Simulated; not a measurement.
**Simulated STM of Au(110)-(2x1)-S added row**

Wanted: filled- and empty-state images of Au(110)-(2x1)-S added row.

Method: plane-wave DFT, PBE-D3(BJ), built-in PAW, in the first sound run; inputs show where later runs differ.

## Step 1: Starting point

The cell holds 10 atoms: 9 Au and 1 S. Its edges and angles: a = 4.080 Å, b = 5.770 Å, c = 23.670 Å, α = 90.0°, β = 90.0°, γ = 90.0°. Vacuum lies along c.

## Step 2: Relaxation

The structure is relaxed first, because levels and dipoles at a surface follow the positions of the outer atoms.

Input file input.yaml:

```yaml
crystal:
  lattice:
    - [4.08, 0.0, 0.0]
    - [0.0, 5.7699913345, 0.0]
    - [0.0, 0.0, 23.6699913345]
  atoms:
    - { symbol: Au, position: [0.0, 0.0, 0.359104483] }
    - { symbol: Au, position: [0.0, 0.5, 0.359104483] }
    - { symbol: Au, position: [0.5, 0.25, 0.4200465346] }
    - { symbol: Au, position: [0.5, 0.75, 0.4200465346] }
    - { symbol: Au, position: [0.0, 0.0, 0.4809885862] }
    - { symbol: Au, position: [0.0, 0.5, 0.4809885862] }
    - { symbol: Au, position: [0.5, 0.25, 0.5419306378] }
    - { symbol: Au, position: [0.5, 0.75, 0.5419306378] }
    - { symbol: Au, position: [0.0, 0.0, 0.6028726894] }
    - { symbol: S, position: [0.5, 0.0, 0.640895517] }
kpoints:
  mp_grid: { grid: [7, 5, 1] }
hamiltonian:
  xc: pbe
  dispersion: d3bj
scf:
  occupations: { method: fermi_dirac, width: 0.1 }
  convergence: { dr2_threshold: 1.0e-08 }
efield:
  axis: 3
  dipole_correction: true
  ramp_position: 0.97
  ramp_width: 0.06
relax:
  f_tol: 0.015
  max_steps: 90
  constraints: [{ sites: [0, 1, 2, 3] }]
output:
  write_potential: true
  write_density: true
  volumetric_format: npy
```

The run is started by

```console
> dft run input.yaml --threads 4 --pin off --max-ram 6144MiB --backend cpu --events-out ev --progress --plain --runs-dir out
```

Numbers of over 12 decimals in the logs are rounded to 6 here.

What it wrote:

```text
Engine: dft, x86_64-unknown-linux-gnu
Pseudopotentials: kind: paw
Pseudopotential: Au, paw, valence charge 19, recommended cutoff 420 eV (normal), Au.paw
Pseudopotential: S, paw, valence charge 6, recommended cutoff 420 eV (normal), S.paw
Functional definition: PBE
  parameter kappa = 0.804
  parameter beta = 0.066725
  exchange = pbe_x(kappa = kappa, mu = beta*pi^2/3)
  correlation = pbe_c(beta = beta)
Crystal: 10 atoms, lattice volume = 557.229 Å³
Basis set: ecut = 420 eV, 10881 PW (Γ), exchange–correlation on 60×80×320 points (8 copies of the dense FFT grid, shifted against one another)
Bands: 107, of which v1, the nominal top of the filled ones, is band 89 counted from 1 (88 counted from 0)
Symmetry: 4 space group operations
Space group: Pmm2 (ITA 25), of the structure as read, at distance tolerance 8.2e-5 Å
k-points: 12 of 35
Non-local potential: Au, projectors of the file, l = 0: 3, l = 1: 2, l = 2: 2, l = 3: 1
Non-local potential: S, projectors of the file, l = 0: 2, l = 1: 2, l = 2: 2
PAW form: soft (Blöchl's): semilocal exchange-correlation on the pseudo side does not see the compensation charge
PAW one-centre angular grid: Au, 590 points (default); XC on 64 Gauss nodes
PAW one-centre angular grid: S, 110 points (default); XC on 64 Gauss nodes
Initial density: superposition of atomic densities (neutral atoms: chi_scale 0, normalization atom), corrected by the library's trained network
Initial wavefunctions: pseudopotential atomic-orbital guess
Functional: x = pbe(κ = 0.804, μ = 0.219515), c = pbe(β = 0.066725)
SCF iter   1: F=—  HF=-119247.554827 eV  |F-HF|=—  |Δ(HF+E_count)|=         —  Δρ=2.82e-3  dr2=7.77e-1  ethr=1.77e-3  p=-0.111 e·Å  D=-3.61e-2 V/Å  ΔV_dip=0.85 eV  dr2_dipole=3.11e-1  V_vac-E_F(+/−)=5.39/4.53 eV  ⟨swp⟩=8.2  Hψ=5966  notcnv=0  defer=54
efield: sawtooth ramp at fractional position 0.9700 (set: `efield.ramp_position`, or a place that a band, a saddle search or an elastic batch's reference lends), width 0.0600; the density the first Hamiltonian is built on has a dipole p = -0.111 e·Å; the dipole correction subtracts the counter field D = -3.61e-2 V/Å, which shifts the + side's vacuum level by +0.85 eV against the − side's; the planar-averaged density in the ramp window peaks in size at 1.1e-5 e/Å³
preconditioner: auto → LDOS  [metal: Δε(μ)=0.023 eV  Ē_g=8.756 eV  σ=0.100 eV  W_gap=0.06  n_scr=118 (ndim 8)  ℏωp=16.1 eV  f_vac=0.631  D(μ)=4.24/eV (n_scr^D=14)  β→1.0]
SCF iter   2: F=—  HF=-119247.523474 eV  |F-HF|=—  |Δ(HF+E_count)|=   3.14e-2  Δρ=1.87e-3  dr2=4.30e-2  ethr=4.39e-4  p=-0.048 e·Å  D=-1.56e-2 V/Å  ΔV_dip=0.37 eV  dr2_dipole=1.22e-3  V_vac-E_F(+/−)=5.44/5.07 eV  ⟨swp⟩=2.0  Hψ=1548  notcnv=0  defer=93
SCF iter   3: F=—  HF=-119247.515746 eV  |F-HF|=—  |Δ(HF+E_count)|=   7.73e-3  Δρ=8.51e-4  dr2=1.34e-2  ethr=2.43e-5  p=-0.064 e·Å  D=-2.09e-2 V/Å  ΔV_dip=0.50 eV  dr2_dipole=3.25e-3  V_vac-E_F(+/−)=5.43/4.94 eV  ⟨swp⟩=2.3  Hψ=2047  notcnv=0  defer=93
SCF iter   4: F=—  HF=-119247.513790 eV  |F-HF|=—  |Δ(HF+E_count)|=   1.96e-3  Δρ=1.95e-4  dr2=1.61e-3  ethr=7.57e-6  p=-0.060 e·Å  D=-1.93e-2 V/Å  ΔV_dip=0.46 eV  dr2_dipole=6.10e-4  V_vac-E_F(+/−)=5.43/4.98 eV  ⟨swp⟩=2.0  Hψ=1825  notcnv=0  defer=93
SCF iter   5: F=—  HF=-119247.513688 eV  |F-HF|=—  |Δ(HF+E_count)|=   1.02e-4  Δρ=5.44e-5  dr2=7.25e-5  ethr=9.10e-7  p=-0.058 e·Å  D=-1.87e-2 V/Å  ΔV_dip=0.44 eV  dr2_dipole=2.18e-5  V_vac-E_F(+/−)=5.43/4.99 eV  ⟨swp⟩=2.0  Hψ=1727  notcnv=0  defer=93
SCF iter   6: F=—  HF=-119247.513726 eV  |F-HF|=—  |Δ(HF+E_count)|=   3.89e-5  Δρ=2.04e-5  dr2=3.06e-6  ethr=4.10e-8  p=-0.057 e·Å  D=-1.85e-2 V/Å  ΔV_dip=0.44 eV  dr2_dipole=1.35e-7  V_vac-E_F(+/−)=5.43/4.99 eV  ⟨swp⟩=2.0  Hψ=1828  notcnv=0  defer=93
SCF iter   7: F=—  HF=-119247.513809 eV  |F-HF|=—  |Δ(HF+E_count)|=   8.21e-5  Δρ=6.97e-6  dr2=4.97e-7  ethr=1.73e-9  p=-0.057 e·Å  D=-1.85e-2 V/Å  ΔV_dip=0.44 eV  dr2_dipole=4.01e-8  V_vac-E_F(+/−)=5.43/4.99 eV  ⟨swp⟩=2.2  Hψ=2001  notcnv=0  defer=91
SCF iter   8: F=—  HF=-119247.513809 eV  |F-HF|=—  |Δ(HF+E_count)|=   3.20e-7  Δρ=2.41e-6  dr2=4.56e-8  ethr=2.81e-10  p=-0.057 e·Å  D=-1.85e-2 V/Å  ΔV_dip=0.44 eV  dr2_dipole=1.19e-10  V_vac-E_F(+/−)=5.43/4.99 eV  ⟨swp⟩=2.0  Hψ=1837  notcnv=0  defer=91
SCF iter   9: F=-119247.513809 eV  HF=-119247.513809 eV  |F-HF|=4.27e-8  |Δ(HF+E_count)|=   1.27e-7  Δρ=1.01e-6  dr2=8.00e-9  ethr=5.65e-12  p=-0.057 e·Å  D=-1.85e-2 V/Å  ΔV_dip=0.44 eV  dr2_dipole=2.46e-12  V_vac-E_F(+/−)=5.43/4.99 eV  ⟨swp⟩=10.5  Hψ=9085  notcnv=0
SCF 1 converged in 9 iterations: F = -119247.513809 eV  dr2 = 8.00e-9
  greatest PAW one-centre occupation: 1.000 electrons in one spin orbital (limit 2), on the Au atom at site 5 (counted from 0), in its partial waves of l = 0
relax step   1: F+E_penalty+E_count = -119247.51380909 eV  Δ(F+E_penalty+E_count) = +0.000e0 eV  max|allowed force component| = 1.096e0 eV/Å  Δτ_max = 0.0000 Å  (9 SCF iters, accepted)
Initial density: handed on by an earlier stage of this run
Initial wavefunctions: those handed on with the density
iter 1 solved again at ethr=6.25e-5 eV; its pass at ethr=3.10e-3 eV (dr2=1.11e-1 eV) is discarded
SCF iter   1: F=—  HF=-119247.643844 eV  |F-HF|=—  |Δ(HF+E_count)|=         —  Δρ=4.98e-3  dr2=9.77e-2  ethr=6.25e-5  p=-0.057 e·Å  D=-1.85e-2 V/Å  ΔV_dip=0.44 eV  dr2_dipole=6.32e-5  V_vac-E_F(+/−)=5.49/5.05 eV  ⟨swp⟩=2.1  Hψ=5287  notcnv=0  defer=87
efield: sawtooth ramp at fractional position 0.9700 (set: `efield.ramp_position`, or a place that a band, a saddle search or an elastic batch's reference lends), width 0.0600; the density the first Hamiltonian is built on has a dipole p = -0.057 e·Å; the dipole correction subtracts the counter field D = -1.85e-2 V/Å, which shifts the + side's vacuum level by +0.44 eV against the − side's; the planar-averaged density in the ramp window peaks in size at 8.0e-6 e/Å³
preconditioner: auto → LDOS  [metal: Δε(μ)=0.074 eV  Ē_g=8.681 eV  σ=0.100 eV  W_gap=0.18  n_scr=118 (ndim 8)  ℏωp=16.1 eV  f_vac=0.626  D(μ)=3.88/eV (n_scr^D=14)  β→1.0]
SCF iter   2: F=—  HF=-119247.645819 eV  |F-HF|=—  |Δ(HF+E_count)|=   1.98e-3  Δρ=2.72e-3  dr2=1.16e-1  ethr=5.52e-5  p=-0.073 e·Å  D=-2.37e-2 V/Å  ΔV_dip=0.56 eV  dr2_dipole=8.71e-3  V_vac-E_F(+/−)=5.58/5.02 eV  ⟨swp⟩=2.0  Hψ=2241  notcnv=0  defer=87
SCF iter   3: F=—  HF=-119247.620247 eV  |F-HF|=—  |Δ(HF+E_count)|=   2.56e-2  Δρ=6.25e-4  dr2=3.52e-3  ethr=5.52e-5  p=-0.069 e·Å  D=-2.26e-2 V/Å  ΔV_dip=0.53 eV  dr2_dipole=6.90e-4  V_vac-E_F(+/−)=5.56/5.03 eV  ⟨swp⟩=2.0  Hψ=2037  notcnv=0  defer=87
[...]
SCF iter   7: F=—  HF=-119247.686559 eV  |F-HF|=—  |Δ(HF+E_count)|=   1.95e-7  Δρ=1.65e-6  dr2=1.47e-8  ethr=8.04e-11  p=-0.080 e·Å  D=-2.61e-2 V/Å  ΔV_dip=0.62 eV  dr2_dipole=1.48e-9  V_vac-E_F(+/−)=5.60/4.99 eV  ⟨swp⟩=3.6  Hψ=2739  notcnv=0  defer=88
SCF iter   8: F=-119247.686559 eV  HF=-119247.686559 eV  |F-HF|=8.60e-9  |Δ(HF+E_count)|=   5.15e-8  Δρ=4.91e-7  dr2=2.13e-9  ethr=5.65e-12  p=-0.080 e·Å  D=-2.61e-2 V/Å  ΔV_dip=0.62 eV  dr2_dipole=1.91e-10  V_vac-E_F(+/−)=5.60/4.99 eV  ⟨swp⟩=9.3  Hψ=8361  notcnv=0
SCF 3 converged in 8 iterations: F = -119247.686559 eV  dr2 = 2.13e-9
relax step   3: F+E_penalty+E_count = -119247.68655864 eV  Δ(F+E_penalty+E_count) = -6.660e-2 eV  max|allowed force component| = 2.460e-1 eV/Å  Δτ_max = 0.0476 Å  (8 SCF iters, accepted)
[...]
relax step   4: F+E_penalty+E_count = -119247.69314589 eV  Δ(F+E_penalty+E_count) = -6.587e-3 eV  max|allowed force component| = 1.173e-1 eV/Å  Δτ_max = 0.0467 Å  (7 SCF iters, accepted)
SCF iter   1: F=—  HF=-119247.694406 eV  |F-HF|=—  |Δ(HF+E_count)|=         —  Δρ=5.36e-4  dr2=1.54e-3  ethr=1.26e-5  p=-0.088 e·Å  D=-2.87e-2 V/Å  ΔV_dip=0.68 eV  dr2_dipole=2.50e-4  V_vac-E_F(+/−)=5.65/4.97 eV  ⟨swp⟩=2.8  Hψ=2390  notcnv=0  defer=90
efield: sawtooth ramp at fractional position 0.9700 (set: `efield.ramp_position`, or a place that a band, a saddle search or an elastic batch's reference lends), width 0.0600; the density the first Hamiltonian is built on has a dipole p = -0.088 e·Å; the dipole correction subtracts the counter field D = -2.87e-2 V/Å, which shifts the + side's vacuum level by +0.68 eV against the − side's; the planar-averaged density in the ramp window peaks in size at 6.1e-6 e/Å³
preconditioner: auto → LDOS  [metal: Δε(μ)=0.058 eV  Ē_g=8.685 eV  σ=0.100 eV  W_gap=0.14  n_scr=118 (ndim 8)  ℏωp=16.1 eV  f_vac=0.626  D(μ)=3.65/eV (n_scr^D=10)  β→1.0]
SCF iter   2: F=—  HF=-119247.694245 eV  |F-HF|=—  |Δ(HF+E_count)|=   1.60e-4  Δρ=2.48e-4  dr2=8.41e-4  ethr=8.68e-7  p=-0.086 e·Å  D=-2.80e-2 V/Å  ΔV_dip=0.66 eV  dr2_dipole=9.48e-5  V_vac-E_F(+/−)=5.64/4.97 eV  ⟨swp⟩=3.0  Hψ=2904  notcnv=0  defer=88
SCF iter   3: F=—  HF=-119247.694064 eV  |F-HF|=—  |Δ(HF+E_count)|=   1.81e-4  Δρ=5.52e-5  dr2=2.37e-5  ethr=4.75e-7  p=-0.087 e·Å  D=-2.84e-2 V/Å  ΔV_dip=0.67 eV  dr2_dipole=3.37e-8  V_vac-E_F(+/−)=5.64/4.97 eV  ⟨swp⟩=2.1  Hψ=2150  notcnv=0  defer=88
SCF iter   4: F=—  HF=-119247.694130 eV  |F-HF|=—  |Δ(HF+E_count)|=   6.65e-5  Δρ=1.81e-5  dr2=2.95e-6  ethr=1.34e-8  p=-0.087 e·Å  D=-2.83e-2 V/Å  ΔV_dip=0.67 eV  dr2_dipole=2.95e-8  V_vac-E_F(+/−)=5.64/4.97 eV  ⟨swp⟩=2.9  Hψ=2495  notcnv=0  defer=88
SCF iter   5: F=—  HF=-119247.694243 eV  |F-HF|=—  |Δ(HF+E_count)|=   1.12e-4  Δρ=4.74e-6  dr2=1.66e-7  ethr=1.66e-9  p=-0.087 e·Å  D=-2.83e-2 V/Å  ΔV_dip=0.67 eV  dr2_dipole=1.67e-8  V_vac-E_F(+/−)=5.64/4.97 eV  ⟨swp⟩=2.5  Hψ=1984  notcnv=0  defer=88
SCF iter   6: F=—  HF=-119247.694243 eV  |F-HF|=—  |Δ(HF+E_count)|=   5.21e-8  Δρ=1.32e-6  dr2=1.49e-8  ethr=9.36e-11  p=-0.087 e·Å  D=-2.83e-2 V/Å  ΔV_dip=0.67 eV  dr2_dipole=1.75e-9  V_vac-E_F(+/−)=5.64/4.97 eV  ⟨swp⟩=2.2  Hψ=1983  notcnv=0  defer=88
SCF iter   7: F=-119247.694243 eV  HF=-119247.694243 eV  |F-HF|=1.88e-8  |Δ(HF+E_count)|=   1.85e-8  Δρ=2.92e-7  dr2=6.51e-10  ethr=5.65e-12  p=-0.087 e·Å  D=-2.83e-2 V/Å  ΔV_dip=0.67 eV  dr2_dipole=1.23e-11  V_vac-E_F(+/−)=5.64/4.97 eV  ⟨swp⟩=9.5  Hψ=8466  notcnv=0
SCF 5 converged in 7 iterations: F = -119247.694243 eV  dr2 = 6.51e-10
relax step   5: F+E_penalty+E_count = -119247.69424279 eV  Δ(F+E_penalty+E_count) = -1.097e-3 eV  max|allowed force component| = 7.872e-3 eV/Å  Δτ_max = 0.0210 Å  (7 SCF iters, accepted)
NSCF: frozen V_eff on 12 k-points
the band table was solved once a step of the walk had ended and its energy, with any forces and stress, was formed, with the checks that follow a solve (7354 applications of the Hamiltonian). They found nothing against the state; the energy, forces and stress were not computed again (output.eigenvalues in the input reference)
WARN: The output density's exchange-correlation potential varies sharply where the density is thin. Do not read a vacuum level from v_tot or v_xc, or from such a field of the output density. On a cell that repeats whose density bears no net charge and no dipole along the vacuum's axis use v_es (v_loc + v_h of the components); under efield.dipole_correction with no amplitude use v_es + v_field, which holds any externa [...]
SCF converged after 7 iterations
Free energy (F): -119247.694243 eV
Harris-Foulkes:  -119247.694243 eV  (|F-HF|=1.88e-8)
Internal energy: -119247.576035 eV  (E = F + TS)
E sigma→0 (E₀):  -119247.635139 eV
Entropy (-TS):   -0.118207 eV (-11.821 meV/atom)
Fermi energy:    2.164854 eV
Dipole field:    D = -0.028295 V/Å  (p = -0.087134 e·Å, saw-weighted, corrected)
Work function:   Φ+ = 5.6425 eV   Φ− = 4.9727 eV
Levels:          The Fermi level and band energies are counted from a zero that moves with the ramp; work functions are not
--- Per-component energies (eV) ---
  E_band       = -4974.412221
  E_kinetic    = 5544.330857
  E_local      = -249868.955428  (includes V_loc(G=0)·N_el)
  E_nonlocal   = 698.057024
  E_hartree    = 122236.130416
  E_xc         = -2142.781660
  E_vxc        = -2555.360487  (∫ρ·V_xc dr)
  E_paw        = -87962.084663  (= ΣΔE_a)
  E_vpaw       = -3261.821684  (= ΣTr[D̂ρ^β])
  E_aug_tail   = 0.013038  (compensation charges beyond the density's cutoff)
  E_efield     = 0.001233  (sawtooth field / dipole correction)
  E_vefield    = -2.940824  (∫n·V_field dr)
  E_ewald      = 92251.840999
  E_disp       = -4.127851  (pairwise vdW)
  E_smearing   = -0.118207  (= −TS)
  E_closure    = 0.000000  (closes the sum)
  Σ components = -119247.694243   (vs F -119247.694243, Δ=0.00e0)
--- Forces (eV/Å), atoms counted from 1 ---
  atom   1  Au    -0.00000000     0.00000000     0.20881638
  atom   2  Au    -0.00000000    -0.00000000     0.33402169
  atom   3  Au     0.00000000     0.17310665    -0.27235361
  atom   4  Au     0.00000000    -0.17310665    -0.27235361
  atom   5  Au    -0.00000000     0.00000000     0.00447434
  atom   6  Au    -0.00000000    -0.00000000     0.00787221
  atom   7  Au     0.00000000    -0.00390770    -0.00572956
  atom   8  Au     0.00000000     0.00390770    -0.00572956
  atom   9  Au    -0.00000000    -0.00000000     0.00300880
  atom  10  S      0.00000000     0.00000000    -0.00203040
  max |Σ_I F_I| component: 3.32e-6 eV/Å
--- Band table (eV; the first three rows and the last of 12) ---
  k-point 0: bands = [... 85 lower, 1.0091, 2.2081, 2.2482, 2.3947, 2.7199, 3.4705, 3.4983, 4.6234, ... 14 higher]
  k-point 1: bands = [... 85 lower, 0.8073, 0.9646, 1.7273, 2.4160, 2.7800, 4.3023, 4.4350, 4.8057, ... 14 higher]
  k-point 2: bands = [... 85 lower, 0.5683, 0.8272, 1.5592, 2.5879, 2.9995, 3.6348, 5.2002, 5.9104, ... 14 higher]
  k-point 11: bands = [... 85 lower, 0.9426, 1.4503, 1.6592, 1.9972, 2.2195, 2.6966, 3.2447, 4.0138, ... 14 higher]
--- Relaxed structure (5 steps of the walk, 5 accepted, 0 SCFs on fresh bases) ---
  F+E_penalty+E_count = -119247.69424279 eV   max|allowed force component| = 7.872e-3 eV/Å
  atoms:
    - { symbol: Au, position: [0.0, 0.0, 0.359104] }
    - { symbol: Au, position: [0.0, 0.500000, 0.359104] }
    - { symbol: Au, position: [0.5, 0.250000, 0.420047] }
    - { symbol: Au, position: [0.5, 0.750000, 0.420047] }
    - { symbol: Au, position: [-2.5453710260505863e-19, 0, 0.481779] }
    - { symbol: Au, position: [-2.0903070680234443e-18, 0.500000, 0.487479] }
    - { symbol: Au, position: [0.5, 0.255738, 0.545205] }
    - { symbol: Au, position: [0.5, 0.744262, 0.545205] }
    - { symbol: Au, position: [-1.5771579243520298e-19, 0, 0.603362] }
    - { symbol: S, position: [0.5, 0, 0.650014] }
```

Elapsed: 48 s, on 4 threads of Intel Xeon 6975P-C (Granite Rapids), shared host; peak memory 1.6 GiB; 3 min of CPU time.

This run has no spin polarisation although its electron count is odd.

The steps of the relaxation:

```
step  energy less that of the first step (eV)  largest force component (eV/Å)
   1                                   0.0000                          1.0963
   2                                  -0.1061                          0.7569
   3                                  -0.1727                          0.2460
   4                                  -0.1793                          0.1173
   5                                  -0.1804                          0.0079
```

The run keeps the 4 symmetry operations that it works with, so distortions that break them were not tested.

The atoms that moved most (Å):

```
atom     dx      dy     dz  length
 S10  0.000   0.000  0.216   0.216
 Au6  0.000   0.000  0.154   0.154
 Au7  0.000   0.033  0.078   0.084
 Au8  0.000  -0.033  0.078   0.084
 Au5  0.000   0.000  0.019   0.019
 Au9  0.000   0.000  0.012   0.012
```

This step gave:

* energy at zero smearing: -119247.6351 eV
* work function, upper face: 5.642 eV
* work function, lower face: 4.973 eV
* dipole along the normal: -0.08713 e·Å
* step between the vacuum levels: 0.6698 eV

The relaxation took 5 steps and lowered the energy by 0.18 eV; the largest force on the free atoms ends at 0.0079 eV/Å.

The work function of the upper face is 5.64 eV.

(Part 1 of 4 ends here.)

[Logs are printed without paths, hosts, clocks, repeated set-up lines and the standing remarks that a program may print on its own settings, such as how far it seeks lower states.]

[Hosts, paths, dates, database ids (printed as entryN), source tags and the programs' standing remarks are cut or masked in the printed files.]
